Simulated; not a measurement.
**Simulated STM of Cu(110)-(1x3) missing row**

What would an STM show on Cu(110)-(1x3) missing row at several biases?

Calculated with an electronic-structure code; plane-wave DFT, PBEsol, built-in PAW, in the first sound run; inputs show where later runs differ.

Report form: the programs' logs are mostly left out.

### Step 1. The structure

The cell holds 14 atoms: 14 Cu. Its edges and angles: a = 10.830 Å, b = 2.553 Å, c = 22.105 Å, α = 90.0°, β = 90.0°, γ = 90.0°. Vacuum lies along c.

### Step 2. Relaxation

The structure is relaxed first, because levels and dipoles at a surface follow the positions of the outer atoms.

File input.yaml:

```yaml
crystal:
  lattice:
    - [10.83, 0.0, 0.0]
    - [0.0, 2.5526554801, 0.0]
    - [0.0, 0.0, 22.1053109602]
  atoms:
    - { symbol: Cu, position: [0.0, 0.0, 0.384522978] }
    - { symbol: Cu, position: [0.33333333, 0.0, 0.384522978] }
    - { symbol: Cu, position: [0.66666667, 0.0, 0.384522978] }
    - { symbol: Cu, position: [0.16666667, 0.5, 0.442261489] }
    - { symbol: Cu, position: [0.5, 0.5, 0.442261489] }
    - { symbol: Cu, position: [0.83333333, 0.5, 0.442261489] }
    - { symbol: Cu, position: [0.0, 0.0, 0.5] }
    - { symbol: Cu, position: [0.33333333, 0.0, 0.5] }
    - { symbol: Cu, position: [0.66666667, 0.0, 0.5] }
    - { symbol: Cu, position: [0.16666667, 0.5, 0.557738511] }
    - { symbol: Cu, position: [0.5, 0.5, 0.557738511] }
    - { symbol: Cu, position: [0.83333333, 0.5, 0.557738511] }
    - { symbol: Cu, position: [0.0, 0.0, 0.615477022] }
    - { symbol: Cu, position: [0.33333333, 0.0, 0.615477022] }
kpoints:
  mp_grid: { grid: [3, 11, 1] }
hamiltonian:
  xc: pbesol
scf:
  occupations: { method: fermi_dirac, width: 0.1 }
  convergence: { dr2_threshold: 1.0e-08 }
efield:
  axis: 3
  dipole_correction: true
  ramp_position: 0.97
  ramp_width: 0.06
relax:
  f_tol: 0.015
  max_steps: 90
  constraints: [{ sites: [0, 1, 2, 3, 4, 5] }]
output:
  write_potential: true
  write_density: true
  volumetric_format: npy
```

On the command line:

```bash
> dft run input.yaml --threads 4 --pin off --max-ram 12288MiB --backend cpu --events-out ev --progress --plain --runs-dir out
```

Run time: 4 min. Hardware: 4 threads of Arm Neoverse V2, shared host; peak memory 2.3 GiB.

The steps of the relaxation:

```csv
step,energy less that of the first step (eV),largest force component (eV/Å)
1,0.0000,0.7522
2,-0.1242,0.4628
3,-0.1878,0.0837
4,-0.1899,0.0245
5,-0.1900,0.0020
```

Forces are held to the 4 operations that the run works with; a distortion that breaks them can't arise in this run.

The atoms that moved most (Å):

```csv
atom,dx,dy,dz,length
Cu14,0.015,0.000,-0.238,0.239
Cu13,-0.015,0.000,-0.238,0.239
Cu11,0.011,0.000,-0.083,0.084
Cu12,-0.011,0.000,-0.083,0.084
Cu7,0.001,0.000,-0.083,0.083
Cu8,-0.001,0.000,-0.083,0.083
Cu10,0.000,0.000,-0.042,0.042
```

The relaxed structure:

```cif
data_structure
_symmetry_space_group_name_H-M 'P 1'
_symmetry_Int_Tables_number 1
_cell_length_a 10.8300
_cell_length_b 2.5527
_cell_length_c 22.1053
_cell_angle_alpha 90.000
_cell_angle_beta 90.000
_cell_angle_gamma 90.000
_cell_volume 611.11
loop_
_atom_site_label
_atom_site_type_symbol
_atom_site_fract_x
_atom_site_fract_y
_atom_site_fract_z
_atom_site_occupancy
Cu1 Cu 0.00000 0.00000 0.38452 1
Cu2 Cu 0.33333 0.00000 0.38452 1
Cu3 Cu 0.66667 0.00000 0.38452 1
Cu4 Cu 0.16667 0.50000 0.44226 1
Cu5 Cu 0.50000 0.50000 0.44226 1
Cu6 Cu 0.83333 0.50000 0.44226 1
Cu7 Cu 0.00011 0.00000 0.49626 1
Cu8 Cu 0.33322 0.00000 0.49626 1
Cu9 Cu 0.66667 0.00000 0.49989 1
Cu10 Cu 0.16667 0.50000 0.55586 1
Cu11 Cu 0.50103 0.50000 0.55397 1
Cu12 Cu 0.83230 0.50000 0.55397 1
Cu13 Cu 0.99862 0.00000 0.60470 1
Cu14 Cu 0.33472 0.00000 0.60470 1
```

Numbers from this step:

```yaml
energy_at_zero_smearing: -92235.9733 eV
work_function_upper_face: 4.643 eV
work_function_lower_face: 4.489 eV
dipole_along_the_normal: -0.02350 e·Å
step_between_the_vacuum_levels: 0.1538 eV
```

The relaxation took 5 steps and lowered the energy by 0.19 eV; the largest force on the free atoms ends at 0.0020 eV/Å.

The work function of the upper face is 4.64 eV.

### Step 3. Images and spectra

This step: plane-wave DFT, PBEsol, built-in PAW; Tersoff-Hamann images.

In the Tersoff-Hamann model the current follows the density of the states between the Fermi level and the bias, at the tip's place. That density is a faint tail, so the mesh is dense, empty bands are added and converged tightly, and narrow windows give the spectrum.

File input.yaml:

```yaml
crystal:
  lattice:
    - [10.83, 0.0, 0.0]
    - [0.0, 2.5526554801, 0.0]
    - [0.0, 0.0, 22.1053109602]
  atoms:
    - { symbol: Cu, position: [1.7e-09, 0.0, 0.384522978] }
    - { symbol: Cu, position: [0.3333333317, 0.0, 0.384522978] }
    - { symbol: Cu, position: [0.6666666667, 0.0, 0.384522978] }
    - { symbol: Cu, position: [0.1666666667, 0.5, 0.442261489] }
    - { symbol: Cu, position: [0.5000000017, 0.5, 0.442261489] }
    - { symbol: Cu, position: [0.8333333317, 0.5, 0.442261489] }
    - { symbol: Cu, position: [0.000108517, 0.0, 0.4962553378] }
    - { symbol: Cu, position: [0.3332248163, 0.0, 0.4962553378] }
    - { symbol: Cu, position: [0.6666666667, 0.0, 0.4998938379] }
    - { symbol: Cu, position: [0.1666666667, 0.5, 0.5558588557] }
    - { symbol: Cu, position: [0.5010305567, 0.5, 0.5539698727] }
    - { symbol: Cu, position: [0.8323027766, 0.5, 0.5539698727] }
    - { symbol: Cu, position: [-0.0013819272, 0.0, 0.6046997292] }
    - { symbol: Cu, position: [0.3347152605, 0.0, 0.6046997292] }
kpoints:
  mp_grid: { grid: [6, 24, 1] }
hamiltonian:
  xc: pbesol
scf:
  occupations: { method: fermi_dirac, width: 0.05 }
  convergence: { dr2_threshold: 1.0e-09 }
  n_extra_bands: 28
efield:
  axis: 3
  dipole_correction: true
  ramp_position: 0.97
  ramp_width: 0.06
output:
  band_densities:
    - { e_range: [-0.05, 0] }
    - { e_range: [-0.4, 0] }
    - { e_range: [-1.2, 0] }
    - { e_range: [0, 0.05] }
    - { e_range: [0, 0.4] }
    - { e_range: [0, 1.2] }
    - { e_range: [-2.0, -1.8] }
    - { e_range: [-1.8, -1.6] }
    - { e_range: [-1.6, -1.4] }
    - { e_range: [-1.4, -1.2] }
    - { e_range: [-1.2, -1.0] }
    - { e_range: [-1.0, -0.8] }
    - { e_range: [-0.8, -0.6] }
    - { e_range: [-0.6, -0.4] }
    - { e_range: [-0.4, -0.2] }
    - { e_range: [-0.2, 0.0] }
    - { e_range: [0.0, 0.2] }
    - { e_range: [0.2, 0.4] }
    - { e_range: [0.4, 0.6] }
    - { e_range: [0.6, 0.8] }
    - { e_range: [0.8, 1.0] }
    - { e_range: [1.0, 1.2] }
    - { e_range: [1.2, 1.4] }
    - { e_range: [1.4, 1.6] }
    - { e_range: [1.6, 1.8] }
    - { e_range: [1.8, 2.0] }
  band_residual_tolerance: 0.0001
  dos: { projected: true, e_range: [-5, 4] }
  write_potential: true
  write_density: true
  volumetric_format: npy
```

The job ended after 5.3 min (4 threads; peak memory 5.7 GiB).

This step gave:

| Property | Result |
| --- | --- |
| energy at zero smearing | -92235.9550 eV |
| work function, upper face | 4.634 eV |
| work function, lower face | 4.482 eV |
| dipole along the normal | -0.02310 e·Å |
| decay constant at -0.05 V | 1.253 Å⁻¹ |
| decay constant at -0.4 V | 1.233 Å⁻¹ |
| decay constant at -1.2 V | 1.222 Å⁻¹ |
| decay constant at +0.05 V | 1.258 Å⁻¹ |
| decay constant at +0.4 V | 1.247 Å⁻¹ |
| decay constant at +1.2 V | 1.009 Å⁻¹ |
| step between the vacuum levels | 0.1512 eV |

Tip height over the top atom over a1 and a2. Constant current at the density 1.783e-06 e/Å^3, sample bias +0.05 V.

Ten even steps from '_' (2.19 Å) to '@' (3.73 Å):
```
@@@@@@%%%%%%@@@@@@@@@@@@%%**==::____..==**##%%@@@@
@@@@@@%%%%%%@@@@@@@@@@@@%%**==::____..==**##%%@@@@
@@@@@@%%%%%%@@@@@@@@@@@@%%**==::____..==**##%%@@@@
@@@@@@%%%%%%@@@@@@@@@@@@%%**==::____..==**##%%@@@@
@@@@@@%%%%%%@@@@@@@@@@@@%%**==::____..==**##%%@@@@
@@@@@@%%%%%%@@@@@@@@@@@@%%**==::____..==**##%%@@@@
@@@@@@%%%%%%@@@@@@@@@@@@%%**==::____..==**##%%@@@@
@@@@@@%%%%%%@@@@@@@@@@@@%%**==::____..==**##%%@@@@
@@@@@@%%%%%%%%@@@@@@@@@@%%**==::____..==**##%%@@@@
@@@@@@%%%%%%@@@@@@@@@@@@%%**==::____..==**##%%@@@@
@@@@@@%%%%%%@@@@@@@@@@@@%%**==::____..==**##%%@@@@
@@@@@@%%%%%%@@@@@@@@@@@@%%**==::____..==**##%%@@@@
@@@@@@%%%%%%@@@@@@@@@@@@%%**==::____..==**##%%@@@@
@@@@@@%%%%%%@@@@@@@@@@@@%%**==::____..==**##%%@@@@
@@@@@@%%%%%%@@@@@@@@@@@@%%**==::____..==**##%%@@@@
@@@@@@%%%%%%@@@@@@@@@@@@%%**==::____..==**##%%@@@@
@@@@@@%%%%%%@@@@@@@@@@@@%%**==::____..==**##%%@@@@
@@@@@@%%%%%%@@@@@@@@@@@@%%**==::____..==**##%%@@@@
```
Columns: a1 from 0 to 0.96; rows upwards: a2 from 0 to 0.944.

Tip height over the top atom over a1 and a2. Constant current at the density 1.182e-05 e/Å^3, sample bias +0.4 V.

Ten even steps from '_' (2.82 Å) to '@' (3.67 Å):
```
@@@@@@%%%%%%@@@@@@@@@@@@##**==::____..--++##%%@@@@
@@@@@@%%%%%%@@@@@@@@@@@@##**==::____..--++##%%@@@@
@@@@@@%%%%%%@@@@@@@@@@@@##**==::____..--++##%%@@@@
@@@@@@%%%%%%%%@@@@@@@@@@##**==::____..--++##%%@@@@
@@@@@@%%%%%%%%@@@@@@@@@@##**==::____..--++##%%@@@@
@@@@@@%%%%%%%%@@@@@@@@@@##**==::____..--++##%%@@@@
@@@@@@%%%%%%%%@@@@@@@@@@##**==::____..--++##%%@@@@
@@@@@@%%%%%%%%@@@@@@@@@@##**==::____..--++##%%@@@@
@@@@@@%%%%%%%%@@@@@@@@@@##**==::____..--++##%%@@@@
@@@@@@%%%%%%%%@@@@@@@@@@##**==::____..--++##%%@@@@
@@@@@@%%%%%%%%@@@@@@@@@@##**==::____..--++##%%@@@@
@@@@@@%%%%%%%%@@@@@@@@@@##**==::____..--++##%%@@@@
@@@@@@%%%%%%%%@@@@@@@@@@##**==::____..--++##%%@@@@
@@@@@@%%%%%%%%@@@@@@@@@@##**==::____..--++##%%@@@@
@@@@@@%%%%%%@@@@@@@@@@@@##**==::____..--++##%%@@@@
@@@@@@%%%%%%@@@@@@@@@@@@##**==::____..--++##%%@@@@
@@@@@@%%%%%%@@@@@@@@@@@@##**==::____..--++##%%@@@@
@@@@@@%%%%%%@@@@@@@@@@@@##**==::____..--++##%%@@@@
```
Columns: a1 from 0 to 0.96; rows upwards: a2 from 0 to 0.944.

Tip height over the top atom over a1 and a2. Constant current at the density 1.182e-04 e/Å^3, sample bias +1.2 V.

Ten even steps from '0' (2.39 Å) to '9' (3.73 Å):
```
9999999999987531001356899
9999999999987531001356899
9999999999987531001356899
9999999999987531001356899
9999999999987531001356899
9999999999987531001356899
9999999999987531001356899
9999999999987531001356899
9999999999987531001356899
9999999999987531001356899
9999999999987531001356899
9999999999987531001356899
9999999999987531001356899
9999999999987531001356899
9999999999987531001356899
9999999999987531001356899
9999999999987531001356899
9999999999987531001356899
```
Columns: a1 from 0 to 0.96; rows upwards: a2 from 0 to 0.944.

Tip height over the top atom over a1 and a2. Constant current at the density 2.290e-06 e/Å^3, sample bias -0.05 V.

Values in Å, 12 rows by 16 columns, each cell a mean:
```
3.66 3.67 3.67 3.67 3.67 3.66 3.62 3.51 3.33 3.01 2.70 2.70 3.03 3.32 3.52 3.62
3.66 3.67 3.66 3.66 3.67 3.66 3.62 3.51 3.33 3.01 2.70 2.70 3.03 3.32 3.52 3.61
3.66 3.67 3.66 3.66 3.67 3.66 3.62 3.50 3.33 3.01 2.70 2.70 3.03 3.32 3.52 3.61
3.66 3.66 3.66 3.66 3.66 3.65 3.61 3.50 3.33 3.01 2.70 2.70 3.03 3.32 3.51 3.61
3.65 3.66 3.66 3.66 3.66 3.65 3.61 3.50 3.32 3.01 2.70 2.70 3.03 3.32 3.51 3.61
3.65 3.66 3.66 3.66 3.66 3.65 3.61 3.50 3.32 3.01 2.70 2.70 3.03 3.32 3.51 3.61
3.65 3.66 3.66 3.66 3.66 3.65 3.61 3.50 3.32 3.01 2.70 2.70 3.03 3.32 3.51 3.61
3.65 3.66 3.66 3.66 3.66 3.65 3.61 3.50 3.33 3.01 2.70 2.70 3.03 3.32 3.51 3.61
3.66 3.67 3.66 3.66 3.67 3.65 3.61 3.50 3.33 3.01 2.70 2.70 3.03 3.32 3.52 3.61
3.66 3.67 3.66 3.66 3.67 3.66 3.62 3.51 3.33 3.01 2.70 2.70 3.03 3.32 3.52 3.61
3.66 3.67 3.67 3.67 3.67 3.66 3.62 3.51 3.33 3.01 2.70 2.70 3.03 3.32 3.52 3.62
3.66 3.67 3.67 3.67 3.67 3.66 3.62 3.51 3.33 3.01 2.70 2.70 3.03 3.32 3.52 3.62
```
Columns: a1 from 0 to 0.96; rows upwards: a2 from 0 to 0.944.

Density over a1 and a2. Constant height 3.5 Å over the top atom, sample bias +0.4 V.

Values in units of 1e-5 e/Å³, 12 rows by 16 columns, each cell a mean:
```
1.7 1.5 1.3 1.3 1.5 1.8 1.7 1.4 0.9 0.5 0.3 0.3 0.5 0.9 1.4 1.7
1.7 1.5 1.3 1.3 1.5 1.7 1.7 1.4 0.9 0.5 0.3 0.3 0.5 0.9 1.4 1.7
1.7 1.5 1.3 1.3 1.5 1.7 1.7 1.4 0.9 0.5 0.3 0.3 0.5 0.9 1.4 1.7
1.7 1.5 1.3 1.3 1.5 1.7 1.7 1.4 0.9 0.5 0.3 0.3 0.5 0.9 1.4 1.7
1.7 1.5 1.3 1.3 1.5 1.7 1.7 1.4 0.9 0.5 0.3 0.3 0.5 0.9 1.4 1.7
1.7 1.5 1.3 1.3 1.5 1.7 1.7 1.4 0.9 0.5 0.3 0.3 0.5 0.9 1.4 1.7
1.7 1.5 1.3 1.3 1.5 1.7 1.7 1.4 0.9 0.5 0.3 0.3 0.5 0.9 1.4 1.7
1.7 1.5 1.3 1.3 1.5 1.7 1.7 1.4 0.9 0.5 0.3 0.3 0.5 0.9 1.4 1.7
1.7 1.5 1.3 1.3 1.5 1.7 1.7 1.4 0.9 0.5 0.3 0.3 0.5 0.9 1.4 1.7
1.7 1.5 1.3 1.3 1.5 1.7 1.7 1.4 0.9 0.5 0.3 0.3 0.5 0.9 1.4 1.7
1.7 1.5 1.3 1.3 1.5 1.7 1.7 1.4 0.9 0.5 0.3 0.3 0.5 0.9 1.4 1.7
1.7 1.5 1.3 1.3 1.5 1.8 1.7 1.4 0.9 0.5 0.3 0.3 0.5 0.9 1.4 1.7
```
Columns: a1 from 0 to 0.96; rows upwards: a2 from 0 to 0.944.

Table of local density of states 4 A over the top atom by energy, zero at the Fermi level; values in e/(Å³ eV):

```csv
energy (eV),mean over the cell,over Cu (atom 13)
-1.90,6.6e-6,1.1e-5
-1.70,4.7e-6,7.8e-6
-1.50,3.1e-6,6.0e-6
-1.30,1.4e-6,2.7e-6
-1.10,1.4e-5,2.4e-5
-0.90,1.4e-5,2.4e-5
-0.70,1.3e-5,2.1e-5
-0.50,1.2e-5,1.9e-5
-0.30,1.3e-5,2.0e-5
-0.10,9.2e-6,1.2e-5
-0.03,1.3e-5,1.9e-5
0.03,1.0e-5,1.8e-5
0.10,9.3e-6,1.3e-5
0.30,7.8e-6,1.2e-5
0.50,7.3e-6,9.3e-6
0.70,1.0e-5,1.6e-5
0.90,1.0e-4,1.6e-4
1.10,8.1e-5,1.3e-4
1.30,1.2e-4,1.9e-4
1.50,6.0e-5,9.5e-5
1.70,1.1e-4,1.8e-4
1.90,7.4e-5,1.2e-4
```

States from 0 to 1.2 eV. The planar mean of the window's density by height over the top atom:

```csv
height over the top atom (Å),planar mean of the window's density (e/Å³)
1.50,0.00548
1.75,0.00354
2.00,0.00223
2.25,0.00138
2.50,8.5e-4
2.75,5.2e-4
3.00,3.2e-4
3.25,1.9e-4
3.50,1.2e-4
3.75,7.2e-5
4.00,4.3e-5
4.25,2.6e-5
4.50,1.6e-5
4.75,9.4e-6
5.00,5.7e-6
5.25,3.4e-6
5.50,2.0e-6
5.75,1.2e-6
6.00,7.3e-7
6.25,4.4e-7
6.50,2.6e-7
6.75,1.5e-7
7.00,8.9e-8
```

Projected DOS per atom over height of the atomic layer and energy from the Fermi level. Layers: Cu3 Cu3 Cu3 Cu3 Cu2 from below.

Ten even steps from '_' (0.05 states/eV) to '@' (6.54 states/eV), each cell a mean:
```
__________
__________
__________
__________
__________
__________
__________
__________
__________
__________
__________
__________
__________
@@**++**%%
##====****
++----==**
++++++**++
--======--
..==::--::
..----::..
__::--..__
__......__
```
Columns: height of the atomic layer (Å) from 8.5 to 13.4 (not evenly spaced); rows upwards: energy from the Fermi level (eV) from -4.97 to 3.92.

Band density in the ca plane at fractional y = 0.000, with atoms of Cu within 0.2 Å of it.

Ten steps, logarithmic in the rise over the least value, from '0' (0.00 × 1e-2 Å⁻³) to '9' (2.60 × 1e-2 Å⁻³), each cell a mean:
```
00000000000012346863123685312687542100000000
00000000000011234332233343322444432100000000
00000000000001223332333433223444321100000000
00000000000001122333333433223343321000000000
00000000000001122332233443333333210000000000
00000000000011233332233444333322110000000000
00000000000012345542123464322221100000000000
00000000000012347972123796222111000000000000
00000000000012346762123685222211000000000000
00000000000012344432223454332221100000000000
00000000000001223332233444333332110000000000
00000000000001122332333443323333211000000000
00000000000001122333333433223443321000000000
00000000000001233332233343223444432100000000
00000000000012345542223454322455432100000000
00000000000012357973124896312698542100000000
00000000000012457863124784212587542100000000
00000000000012344432223443322334432100000000
00000000000012234333223343322344332100000000
00000000000011233333333333323344321100000000
00000000000011233333233333323344321100000000
00000000000012344332223343322334432100000000
00000000000012345542123553212355432100000000
00000000000012457973125895312698542100000000
```
Columns run along c (16.0 Å, from fractional 0.11 to 0.83 of the cell), rows up along a (10.8 Å). Atoms in or near the plane, at fractional coordinates: Cu at (0.38, 0.00), Cu at (0.38, 0.33), Cu at (0.38, 0.67), Cu at (0.50, 0.00), Cu at (0.50, 0.33), Cu at (0.50, 0.67), Cu at (0.60, 0.00), Cu at (0.60, 0.33).

Band density in the ca plane at fractional y = 0.000, with atoms of Cu within 0.2 Å of it.

Ten steps, logarithmic in the rise over the least value, from '0' (0.00 Å⁻³) to '9' (0.22 Å⁻³), each cell a mean:
```
00000000000012346862124785312587532100000000
00000000000011234332122333212334332100000000
00000000000001223322222222222333321000000000
00000000000001122222222222222333211000000000
00000000000001122222222222223332110000000000
00000000000011233322222233222222100000000000
00000000000012344542123454322221100000000000
00000000000012357973124897322211000000000000
00000000000012346862124686322211000000000000
00000000000012334332122343222221100000000000
00000000000001223322222222222322110000000000
00000000000001122222222222223332210000000000
00000000000001122222222222222333221000000000
00000000000001233322222222222333321100000000
00000000000012344542123454212355432100000000
00000000000012347973125896312698532100000000
00000000000012346862124785312577432100000000
00000000000011234332122333222233321100000000
00000000000001223322222222222233221000000000
00000000000001122222222222222232211000000000
00000000000001122222222222222233221000000000
00000000000001233322222222222233321000000000
00000000000012344542123554211354432100000000
00000000000012347973125896312698532100000000
```
Columns run along c (16.0 Å, from fractional 0.11 to 0.83 of the cell), rows up along a (10.8 Å). Atoms in or near the plane, at fractional coordinates: Cu at (0.38, 0.00), Cu at (0.38, 0.33), Cu at (0.38, 0.67), Cu at (0.50, 0.00), Cu at (0.50, 0.33), Cu at (0.50, 0.67), Cu at (0.60, 0.00), Cu at (0.60, 0.33).

(Continued in part 2 of 2.)

[Logs are printed without paths, hosts, clocks, repeated set-up lines and the standing remarks that a program may print on its own settings, such as how far it seeks lower states.]

[Hosts, paths, dates, database ids (printed as entryN), source tags and the programs' standing remarks are cut or masked in the printed files.]
